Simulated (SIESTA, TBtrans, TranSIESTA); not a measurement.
## Green-function transport: 11 atomic layers of GaAs(001), As-terminated, between Pt(100) leads (relaxed at zero bias, lead layers held)

Which level of theory is enough for the transmission of 11 atomic layers of GaAs(001), As-terminated, between Pt(100) leads (relaxed at zero bias, lead layers held)? The current runs along the third cell vector; the first and last atoms are layers of the leads.

Program: SIESTA 5.4.2, TranSIESTA 5.4.2 and TBtrans 5.4.2. Level of theory: PBE, numerical atomic orbitals (DZP), PseudoDojo norm-conserving files converted to PSML; other levels are named step by step, in the first sound run; inputs show where later runs differ. Results are calculated unless marked as measured.

This is a report of a sequence of runs, with most program output left out.

### Step 1. Starting point

The cell holds 37 atoms: 26 Pt, 6 As and 5 Ga. Its edges and angles: a = 3.970 Å, b = 3.970 Å, c = 41.951 Å, α = 90.0°, β = 90.0°, γ = 90.0°. Regions: left electrode layer, 8 atoms (8 Pt); scattering region, 21 atoms (10 Pt, 6 As and 5 Ga); right electrode layer, 8 atoms (8 Pt). The structure's axis is c.

### Step 2. Relaxation with the leads held

Contact distances set the coupling to the leads, so they are relaxed before any transport step; the lead layers are held so that they stay copies of the electrode cell.

File RELAX.fdf:

```
SystemLabel RELAX
NumberOfAtoms 37
NumberOfSpecies 3
%block ChemicalSpeciesLabel
  1 78 Pt
  2 33 As
  3 31 Ga
%endblock ChemicalSpeciesLabel
LatticeConstant 1.0 Ang
%block LatticeVectors
  3.970000 0.000000 0.000000
  0.000000 3.970000 0.000000
  0.000000 0.000000 41.950646
%endblock LatticeVectors
AtomicCoordinatesFormat Ang
%block AtomicCoordinatesAndAtomicSpecies
  0.000000 0.000000 0.992500 1
  1.985000 1.985000 0.992500 1
  1.985000 0.000000 2.977500 1
  0.000000 1.985000 2.977500 1
  0.000000 0.000000 4.962500 1
  1.985000 1.985000 4.962500 1
  1.985000 0.000000 6.947500 1
  0.000000 1.985000 6.947500 1
  0.000000 0.000000 8.932500 1
  1.985000 1.985000 8.932500 1
  1.985000 0.000000 10.917500 1
  0.000000 1.985000 10.917500 1
  0.000000 0.000000 12.642804 2
  1.985000 0.000000 14.110808 3
  1.985000 1.985000 15.578812 2
  0.000000 1.985000 17.046816 3
  0.000000 0.000000 18.514819 2
  1.985000 0.000000 19.982823 3
  1.985000 1.985000 21.450827 2
  0.000000 1.985000 22.918830 3
  0.000000 0.000000 24.386834 2
  1.985000 0.000000 25.854838 3
  1.985000 1.985000 27.322842 2
  1.985000 0.000000 29.048146 1
  0.000000 1.985000 29.048146 1
  0.000000 0.000000 31.033146 1
  1.985000 1.985000 31.033146 1
  1.985000 0.000000 33.018146 1
  0.000000 1.985000 33.018146 1
  0.000000 0.000000 35.003146 1
  1.985000 1.985000 35.003146 1
  1.985000 0.000000 36.988146 1
  0.000000 1.985000 36.988146 1
  0.000000 0.000000 38.973146 1
  1.985000 1.985000 38.973146 1
  1.985000 0.000000 40.958146 1
  0.000000 1.985000 40.958146 1
%endblock AtomicCoordinatesAndAtomicSpecies
XC.Functional GGA
XC.Authors PBE
PAO.BasisSize DZP
PAO.EnergyShift 0.01 Ry
PAO.SplitNorm 0.15
Mesh.Cutoff 250 Ry
ElectronicTemperature 800 K
Spin non-polarized
MaxSCFIterations 70
SCF.MustConverge true
SCF.DM.Tolerance 0.001
SCF.H.Tolerance 0.01 eV
SCF.Mixer.Method Pulay
SCF.Mixer.Weight 0.05
SCF.Mixer.History 10
WriteMullikenPop 1
%block kgrid.MonkhorstPack
  5 0 0 0.0
  0 5 0 0.0
  0 0 1 0.0
%endblock kgrid.MonkhorstPack
Diag.ParallelOverK true
MD.TypeOfRun Broyden
MD.Steps 16
MD.MaxForceTol 0.08 eV/Ang
MD.MaxDispl 0.15 Ang
Geometry.Must.Converge false
WriteForces true
WriteMDXmol true
%block Geometry.Constraints
  atom [1 -- 8]
  atom [30 -- 37]
%endblock Geometry.Constraints
```

The run is started by

```console
> OMP_NUM_THREADS=1 mpirun -n 4 siesta RELAX.fdf > relax.out
```

Wall time 15 min (4 MPI ranks of Arm Neoverse V1, shared host); peak memory 1.5 GiB.

Relaxation path:

| step | energy less that of the first step (eV) |
| --- | --- |
| 1 | 0.0000 |
| 2 | -0.1531 |
| 3 | -0.3282 |
| 4 | -0.3373 |
| 5 | -0.3568 |
| 6 | -0.3574 |

The atoms that moved most (Å):

```
atom     dx     dy      dz  length
Pt12  0.000  0.000   0.104   0.104
Pt25  0.000  0.000  -0.102   0.102
Pt24  0.000  0.000   0.098   0.098
Pt11  0.000  0.000  -0.093   0.093
As23  0.000  0.000   0.084   0.084
As13  0.000  0.000  -0.083   0.083
Pt26  0.000  0.000   0.053   0.053
Pt10  0.000  0.000  -0.045   0.045
```

Final coordinates:

```xyz
37
Lattice="3.9700 0.0000 0.0000 0.0000 3.9700 0.0000 0.0000 0.0000 41.9506" Properties=species:S:1:pos:R:3 pbc="T T T"
Pt    0.0000    0.0000    0.9925
Pt    1.9850    1.9850    0.9925
Pt    1.9850    0.0000    2.9775
Pt    0.0000    1.9850    2.9775
Pt    0.0000    0.0000    4.9625
Pt    1.9850    1.9850    4.9625
Pt    1.9850    0.0000    6.9475
Pt    0.0000    1.9850    6.9475
Pt    0.0000    0.0000    8.9483
Pt    1.9850    1.9850    8.8870
Pt    1.9850    0.0000   10.8244
Pt    0.0000    1.9850   11.0212
As    0.0000    0.0000   12.5600
Ga    1.9850    0.0000   14.1472
As    1.9850    1.9850   15.6034
Ga    0.0000    1.9850   17.0706
As    0.0000    0.0000   18.5236
Ga    1.9850    0.0000   19.9832
As    1.9850    1.9850   21.4428
Ga    0.0000    1.9850   22.8956
As    0.0000    0.0000   24.3630
Ga    1.9850    0.0000   25.8192
As    1.9850    1.9850   27.4069
Pt    1.9850    0.0000   29.1464
Pt    0.0000    1.9850   28.9463
Pt    0.0000    0.0000   31.0863
Pt    1.9850    1.9850   31.0242
Pt    1.9850    0.0000   33.0159
Pt    0.0000    1.9850   33.0444
Pt    0.0000    0.0000   35.0031
Pt    1.9850    1.9850   35.0031
Pt    1.9850    0.0000   36.9881
Pt    0.0000    1.9850   36.9881
Pt    0.0000    0.0000   38.9731
Pt    1.9850    1.9850   38.9731
Pt    1.9850    0.0000   40.9581
Pt    0.0000    1.9850   40.9581
```

Numbers from this step:

- free energy: -120077.3226 eV
- Fermi energy: -2.618 eV
- orbitals: 692
- largest force component on a free atom: 0.07122 eV/Å
- geometry steps: 7

The path lists 6 of the run's 7 geometries; the energy of the last one is missing from the table. From the first geometry to the last the energy changes by -0.363 eV.

### Step 3. One principal layer of the lead

This step: PBE, numerical atomic orbitals (DZP), PseudoDojo norm-conserving files converted to PSML; periodic bulk run (SIESTA 5.4.2).

System of this step: principal layer of the lead. Symmetry: Fm-3m, No. 225, cubic system. The conventional cell has a = 3.970 Å, b = 3.970 Å, c = 3.970 Å, α = 90.00°, β = 90.00°, γ = 90.00°. Pt has 12 Pt at 2.81 Å nearest.

The half-infinite leads enter through self-energies, which come from the Hamiltonian of one bulk principal layer. This run also gives the lead's Fermi level, to which the junction is matched.

File ELEC.fdf:

```
SystemLabel ELEC
NumberOfAtoms 8
NumberOfSpecies 3
%block ChemicalSpeciesLabel
  1 78 Pt
  2 33 As
  3 31 Ga
%endblock ChemicalSpeciesLabel
LatticeConstant 1.0 Ang
%block LatticeVectors
  3.970000 0.000000 0.000000
  0.000000 3.970000 0.000000
  0.000000 0.000000 7.940000
%endblock LatticeVectors
AtomicCoordinatesFormat Ang
%block AtomicCoordinatesAndAtomicSpecies
  0.000000 0.000000 0.992500 1
  1.985000 1.985000 0.992500 1
  1.985000 0.000000 2.977500 1
  0.000000 1.985000 2.977500 1
  0.000000 0.000000 4.962500 1
  1.985000 1.985000 4.962500 1
  1.985000 0.000000 6.947500 1
  0.000000 1.985000 6.947500 1
%endblock AtomicCoordinatesAndAtomicSpecies
XC.Functional GGA
XC.Authors PBE
PAO.BasisSize DZP
PAO.EnergyShift 0.01 Ry
PAO.SplitNorm 0.15
Mesh.Cutoff 300 Ry
ElectronicTemperature 300 K
Spin non-polarized
MaxSCFIterations 200
SCF.MustConverge true
SCF.DM.Tolerance 0.0001
SCF.H.Tolerance 0.001 eV
SCF.Mixer.Method Pulay
SCF.Mixer.Weight 0.05
SCF.Mixer.History 10
WriteMullikenPop 1
%block kgrid.MonkhorstPack
  8 0 0 0.0
  0 8 0 0.0
  0 0 12 0.0
%endblock kgrid.MonkhorstPack
Diag.ParallelOverK true
TS.HS.Save true
TS.DE.Save true
```

The run is started by

```console
> OMP_NUM_THREADS=1 mpirun -n 4 siesta ELEC.fdf > dzp.lead.out
```

Elapsed: 26 s, on 4 MPI ranks; peak memory 0.84 GiB.

Numbers from this step:

```yaml
free_energy: -28419.9113 eV
fermi_energy: -2.060 eV
orbitals: 152
largest_coupling_past_the_next_principal_layer: 0 eV
```

SIESTA lists orbital radii in bohr. The longest on the lead's atoms, 6.39 bohr, is 3.38 Å, so two such orbitals overlap up to 6.77 Å; the nearest atoms of layers two apart are 10.12 Å apart. The projectors of the pseudopotentials let the Hamiltonian reach a little farther than the overlap.

A principal layer may touch only the next one. The stored Hamiltonian has no element past the next layer.

### Step 4. The junction at zero bias

This step: PBE, numerical atomic orbitals (DZP), PseudoDojo norm-conserving files converted to PSML; open system by non-equilibrium Green functions (TranSIESTA 5.4.2).

System of this step: 11 atomic layers of GaAs(001), As-terminated, between Pt(100) leads as built, then relaxed. The cell holds 37 atoms: 26 Pt, 6 As and 5 Ga. Cell: a = 3.970 Å, b = 3.970 Å, c = 41.951 Å, α = 90.0°, β = 90.0°, γ = 90.0°. Regions: left electrode layer, 8 atoms (8 Pt); scattering region, 21 atoms (10 Pt, 6 As and 5 Ga); right electrode layer, 8 atoms (8 Pt). The structure's axis is c.

The scattering region is made self-consistent with the leads attached; the density comes from a contour in the complex plane, and the charge is free to flow in or out.

File DEV.fdf:

```
SystemLabel DEV
NumberOfAtoms 37
NumberOfSpecies 3
%block ChemicalSpeciesLabel
  1 78 Pt
  2 33 As
  3 31 Ga
%endblock ChemicalSpeciesLabel
LatticeConstant 1.0 Ang
%block LatticeVectors
  3.970000 0.000000 0.000000
  0.000000 3.970000 0.000000
  0.000000 0.000000 41.950646
%endblock LatticeVectors
AtomicCoordinatesFormat Ang
%block AtomicCoordinatesAndAtomicSpecies
  0.000000 0.000000 0.992500 1
  1.985000 1.985000 0.992500 1
  1.985000 0.000000 2.977500 1
  0.000000 1.985000 2.977500 1
  0.000000 0.000000 4.962500 1
  1.985000 1.985000 4.962500 1
  1.985000 0.000000 6.947500 1
  0.000000 1.985000 6.947500 1
  -0.000000 -0.000000 8.948278 1
  1.985000 1.985000 8.887004 1
  1.985000 -0.000000 10.824431 1
  -0.000000 1.985000 11.021193 1
  0.000000 0.000000 12.560031 2
  1.985000 0.000000 14.147209 3
  1.985000 1.985000 15.603367 2
  0.000000 1.985000 17.070634 3
  -0.000000 -0.000000 18.523638 2
  1.985000 -0.000000 19.983209 3
  1.985000 1.985000 21.442776 2
  0.000000 1.985000 22.895649 3
  0.000000 0.000000 24.362992 2
  1.985000 -0.000000 25.819160 3
  1.985000 1.985000 27.406868 2
  1.985000 0.000000 29.146365 1
  -0.000000 1.985000 28.946256 1
  -0.000000 -0.000000 31.086350 1
  1.985000 1.985000 31.024187 1
  1.985000 -0.000000 33.015899 1
  0.000000 1.985000 33.044371 1
  0.000000 0.000000 35.003146 1
  1.985000 1.985000 35.003146 1
  1.985000 0.000000 36.988146 1
  0.000000 1.985000 36.988146 1
  0.000000 0.000000 38.973146 1
  1.985000 1.985000 38.973146 1
  1.985000 0.000000 40.958146 1
  0.000000 1.985000 40.958146 1
%endblock AtomicCoordinatesAndAtomicSpecies
XC.Functional GGA
XC.Authors PBE
PAO.BasisSize DZP
PAO.EnergyShift 0.01 Ry
PAO.SplitNorm 0.15
Mesh.Cutoff 300 Ry
ElectronicTemperature 300 K
Spin non-polarized
MaxSCFIterations 200
SCF.MustConverge true
SCF.DM.Tolerance 0.002
SCF.H.Tolerance 0.03 eV
TS.SCF.DM.Tolerance 0.0001
TS.SCF.H.Tolerance 2.205e-04 Ry
SCF.Mixer.Method Pulay
SCF.Mixer.Weight 0.05
SCF.Mixer.History 10
WriteMullikenPop 1
%block kgrid.MonkhorstPack
  8 0 0 0.0
  0 8 0 0.0
  0 0 2 0.0
%endblock kgrid.MonkhorstPack
%block TS.Elecs
  Left
  Right
%endblock TS.Elecs
%block TS.Elec.Left
  HS ELEC.TSHS
  DM-init bulk
  chemical-potential Left
  semi-inf-direction -A3
  electrode-position 1
  bulk true
  Eta 0.0001 eV
  Out-of-core false
  tbt.Out-of-core false
%endblock TS.Elec.Left
%block TS.Elec.Right
  HS ELEC.TSHS
  DM-init bulk
  chemical-potential Right
  semi-inf-direction +A3
  electrode-position end -1
  bulk true
  Eta 0.0001 eV
  Out-of-core false
  tbt.Out-of-core false
%endblock TS.Elec.Right
%block TS.ChemPots
  Left
  Right
%endblock TS.ChemPots
%block TS.ChemPot.Left
  mu V/2
  contour.eq
    begin
      C-Left
      T-Left
    end
%endblock TS.ChemPot.Left
%block TS.Contour.C-Left
  part circle
  from -120.0 eV + V/2 to -10 kT + V/2
  points 40
  method g-legendre
%endblock TS.Contour.C-Left
%block TS.Contour.T-Left
  part tail
  from prev to inf
  points 10
  method g-fermi
%endblock TS.Contour.T-Left
%block TS.ChemPot.Right
  mu -V/2
  contour.eq
    begin
      C-Right
      T-Right
    end
%endblock TS.ChemPot.Right
%block TS.Contour.C-Right
  part circle
  from -120.0 eV - V/2 to -10 kT - V/2
  points 40
  method g-legendre
%endblock TS.Contour.C-Right
%block TS.Contour.T-Right
  part tail
  from prev to inf
  points 10
  method g-fermi
%endblock TS.Contour.T-Right
TS.Elecs.Neglect.Principal true
TS.Contours.Eq.Pole 2.5 eV
%block TS.Contours.nEq
  neq
%endblock TS.Contours.nEq
%block TS.Contour.nEq.neq
  part line
  from -|V|/2 - 5 kT to |V|/2 + 5 kT
  delta 0.02 eV
  method mid-rule
%endblock TS.Contour.nEq.neq
Diag.ParallelOverK true
SaveElectrostaticPotential true
DM.UseSaveDM true
SolutionMethod transiesta
TS.Voltage 0 eV
TS.SCF.dQ.Converge false
TS.Contours.nEq.Eta 0.005 eV
```

The run is started by

```console
> OMP_NUM_THREADS=1 mpirun -n 4 siesta DEV.fdf > dzp.scf0.out
```

It took 55 min on 4 MPI ranks; peak memory 1.7 GiB.

Numbers from this step:

* orbitals: 692
* excess charge of the open region: 0.00879 e

The open region is not held to a fixed charge; it ends 0.0088 electron over neutrality, which is small.

### Step 5. Transmission at zero bias

This step: PBE, numerical atomic orbitals (DZP), PseudoDojo norm-conserving files converted to PSML; open system by non-equilibrium Green functions (TBtrans 5.4.2).

With the Hamiltonian fixed, the transmission follows on an energy grid along the real axis; no further self-consistency is needed.

File TBT.fdf:

```
TS.Voltage 0 eV
%block TBT.k
  14 0 0 0.0
  0 14 0 0.0
  0 0 1 0.0
%endblock TBT.k
%block TBT.Contour.line
  from -0.62 eV to 0.62 eV
  delta 0.04 eV
  method mid-rule
%endblock TBT.Contour.line
TBT.T.Bulk true
TBT.DOS.Gf true
TBT.T.Eig 0
TBT.Elecs.Eta 0.0001 eV
%include DEV.fdf
```

The run is started by

```console
> OMP_NUM_THREADS=1 mpirun -n 4 tbtrans TBT.fdf > dzp.tbt0.out
```

It took 5.1 min on 4 MPI ranks; peak memory 0.24 GiB.

Numbers from this step:

* transmission at the Fermi level: 0.07363
* open channels of the lead: 4.118
* conductance: 0.06334 G₀
* conductance per area: 3.11e13 S/m²

One spin. Table of transmission by energy, zero at the Fermi level:

```csv
energy (eV),transmission
-0.600,0.0362
-0.560,0.0364
-0.520,0.0354
-0.480,0.0374
-0.440,0.0447
-0.400,0.0453
-0.360,0.0440
-0.320,0.0463
-0.280,0.0674
-0.240,0.0743
-0.200,0.0538
-0.160,0.0500
-0.120,0.0567
-0.080,0.0562
-0.040,0.0535
0.000,0.0736
0.040,0.0598
0.080,0.0647
0.120,0.0732
0.160,0.0899
0.200,0.0733
0.240,0.0683
0.280,0.0726
0.320,0.0847
0.360,0.0557
0.400,0.0567
0.440,0.0621
0.480,0.0681
0.520,0.0744
0.560,0.0823
0.600,0.0935
```

At the mean Fermi level; k in fractions of b1, b2. Transmission by k, the first 40 of 100 rows:

```csv
k1,k2,weight,t
-0.4286,0,0.0102,0.1448
-0.3571,0,0.0102,0.1149
-0.2857,0,0.0102,0.1852
-0.2143,0,0.0102,0.08671
-0.1429,0,0.0102,0.1194
-0.07143,0,0.0102,0.4694
0,0,0.005102,0.5994
0.5,0,0.005102,0.2159
-0.4286,0.07143,0.0102,0.1199
-0.3571,0.07143,0.0102,0.06165
-0.2857,0.07143,0.0102,0.1045
-0.2143,0.07143,0.0102,0.1239
-0.1429,0.07143,0.0102,0.6235
-0.07143,0.07143,0.0102,0.06642
0,0.07143,0.0102,0.4578
0.07143,0.07143,0.0102,0.06642
0.1429,0.07143,0.0102,0.6235
0.2143,0.07143,0.0102,0.1239
0.2857,0.07143,0.0102,0.1045
0.3571,0.07143,0.0102,0.06165
0.4286,0.07143,0.0102,0.1199
0.5,0.07143,0.0102,0.2173
-0.4286,0.1429,0.0102,0.008651
-0.3571,0.1429,0.0102,0.00384
-0.2857,0.1429,0.0102,0.006873
-0.2143,0.1429,0.0102,0.01809
-0.1429,0.1429,0.0102,0.03723
-0.07143,0.1429,0.0102,0.3638
0,0.1429,0.0102,0.1182
0.07143,0.1429,0.0102,0.3638
0.1429,0.1429,0.0102,0.03723
0.2143,0.1429,0.0102,0.01809
0.2857,0.1429,0.0102,0.006873
0.3571,0.1429,0.0102,0.00384
0.4286,0.1429,0.0102,0.008651
0.5,0.1429,0.0102,0.01524
-0.4286,0.2143,0.0102,5.96e-4
-0.3571,0.2143,0.0102,4.95e-4
-0.2857,0.2143,0.0102,0.002295
-0.2143,0.2143,0.0102,0.003793
```

Mulliken DOS an atom, one spin over height of the atomic layer and energy from the Fermi level.

Ten even steps from '_' (0.02 states/eV) to '@' (1.34 states/eV), each cell a mean:
```
......__________________........
....______________________....__
....______________________....__
::....__________________........
::....__________________....::..
==::..__________________..::----
----..__________________..------
==::..__________________..----==
++::______________________::==**
++--______________________::++##
**--______________________--**##
**--______________________--**%%
##--______________________--**%%
##--______________________--##@@
##==______________________==##@@
##++__..______________..__++####
##==__..______________..__==**##
**==__..__________________==++**
**==__..______________..__==++++
**--______________________--++++
**==______________________==**++
**==______________________==++++
```
Columns: height of the atomic layer (Å) from 8.92 to 33.0 (not evenly spaced); rows upwards: energy from the Fermi level (eV) from -0.6 to 0.6.

One spin. Open channels of the lead against energy, zero at the Fermi level:

energy (eV), open channels of the lead and a bar from the least value:
```
   -0.600       4.26 #######################
   -0.560       4.46 #########################
   -0.480       4.26 #######################
   -0.440       4.26 #######################
   -0.360       4.38 ########################
   -0.320       4.53 ##########################
   -0.240       4.79 ############################
   -0.200       5.02 ##############################
   -0.160       4.99 ##############################
   -0.080       4.75 ############################
   -0.040       4.44 #########################
    0.000       4.12 ######################
    0.040       3.74 ###################
    0.080       3.53 #################
    0.160       2.80 ###########
    0.200       2.47 ########
    0.240       2.45 ########
    0.320       2.37 #######
    0.360       1.88 ###
    0.440       1.87 ###
    0.480       1.58 
    0.560       1.58 
    0.600       1.62
```

One spin; device region. The density of states, device by energy, zero at the Fermi level; read off at these points:

```csv
energy (eV),"density of states, device (states/eV)"
-0.600,7.65
-0.560,8.34
-0.520,7.85
-0.480,7.52
-0.440,7.92
-0.400,7.88
-0.360,8.34
-0.320,8.74
-0.280,9.60
-0.240,10.1
-0.200,10.2
-0.160,9.84
-0.120,8.77
-0.080,8.75
-0.040,8.53
0.000,8.49
0.040,8.35
0.080,7.64
0.120,6.95
0.160,6.59
0.200,6.00
0.240,5.89
0.280,5.74
0.320,5.74
0.360,3.90
0.400,3.72
0.440,3.03
0.480,2.61
0.520,2.6
0.560,2.60
0.600,2.92
```

The conductance is 0.0633 G0. That is a thermal mean; T at the Fermi level itself gives 0.0736 G0, and T(E) is not smooth near it. By hand: With G0 = 2e²/h = 77.48 µS, G = 0.0633 × 77.48 µS = 4.91 µS, a resistance of 204 kΩ a cell. Per area that is a resistance of 0.0321 Ω µm².

### Step 6. Self-consistent junction, 0 V, case periodic cell

This step: PBE, numerical atomic orbitals (DZP), PseudoDojo norm-conserving files converted to PSML; periodic run of the junction (SIESTA 5.4.2).

Changed here: periodic cell. A periodic run needs no contour and no self-energies in its cycle; at zero bias it agrees with the open one where the leads screen well.

DEV.fdf, as its differences from that of step 4:

```diff
@@ -64,6 +64,4 @@
 SCF.MustConverge true
-SCF.DM.Tolerance 0.002
-SCF.H.Tolerance 0.03 eV
-TS.SCF.DM.Tolerance 0.0001
-TS.SCF.H.Tolerance 2.205e-04 Ry
+SCF.DM.Tolerance 0.0001
+SCF.H.Tolerance 0.001 eV
 SCF.Mixer.Method Pulay
@@ -161,5 +159,3 @@
 DM.UseSaveDM true
-SolutionMethod transiesta
-TS.Voltage 0 eV
-TS.SCF.dQ.Converge false
-TS.Contours.nEq.Eta 0.005 eV
+SolutionMethod diagon
+TS.HS.Save true
```

The run is started by

```console
> OMP_NUM_THREADS=1 mpirun -n 4 siesta DEV.fdf > periodic.scf0.out
```

Run time: 18 min. Hardware: 4 MPI ranks; peak memory 1.7 GiB.

Counted from each run's Fermi level, the end layer's on-site energies lie 0.0042 eV from those of the bulk electrode, a small step on average.

### Step 7. T(E) at 0 V, case periodic cell

This step: PBE, numerical atomic orbitals (DZP), PseudoDojo norm-conserving files converted to PSML; Hamiltonian of the periodic cell between leads' self-energies (TBtrans 5.4.2).

TBT.fdf, as its differences from that of step 5:

```diff
@@ -1,2 +1,3 @@
 TS.Voltage 0 eV
+TBT.HS DEV.TSHS
 %block TBT.k
```

The run is started by

```console
> OMP_NUM_THREADS=1 mpirun -n 4 tbtrans TBT.fdf > periodic.tbt0.out
```

Run time: 5.2 min. Hardware: 4 MPI ranks; peak memory 0.24 GiB.

One spin. Transmission against energy, zero at the Fermi level:

| energy (eV) | transmission |
| --- | --- |
| -0.600 | 0.0363 |
| -0.560 | 0.0366 |
| -0.520 | 0.0354 |
| -0.480 | 0.0372 |
| -0.440 | 0.0440 |
| -0.400 | 0.0454 |
| -0.360 | 0.0439 |
| -0.320 | 0.0455 |
| -0.280 | 0.0638 |
| -0.240 | 0.0757 |
| -0.200 | 0.0533 |
| -0.160 | 0.0492 |
| -0.120 | 0.0551 |
| -0.080 | 0.0550 |
| -0.040 | 0.0521 |
| 0.000 | 0.0717 |
| 0.040 | 0.0585 |
| 0.080 | 0.0643 |
| 0.120 | 0.0722 |
| 0.160 | 0.0888 |
| 0.200 | 0.0732 |
| 0.240 | 0.0680 |
| 0.280 | 0.0723 |
| 0.320 | 0.0928 |
| 0.360 | 0.0550 |
| 0.400 | 0.0552 |
| 0.440 | 0.0602 |
| 0.480 | 0.0658 |
| 0.520 | 0.0718 |
| 0.560 | 0.0794 |
| 0.600 | 0.0904 |

The conductance is 0.0619 G0, 2.3 % under that of the case PBE, DZP. That is a thermal mean; T at the Fermi level itself gives 0.0717 G0, and T(E) is not smooth near it. Per area that is a resistance of 0.0329 Ω µm².

(Continued in part 2 of 2.)

[Logs are printed without paths, hosts, clocks, repeated set-up lines and the standing remarks that a program may print on its own settings, such as how far it seeks lower states.]

[Hosts, paths, dates, database ids (printed as entryN), source tags and the programs' standing remarks are cut or masked in the printed files.]
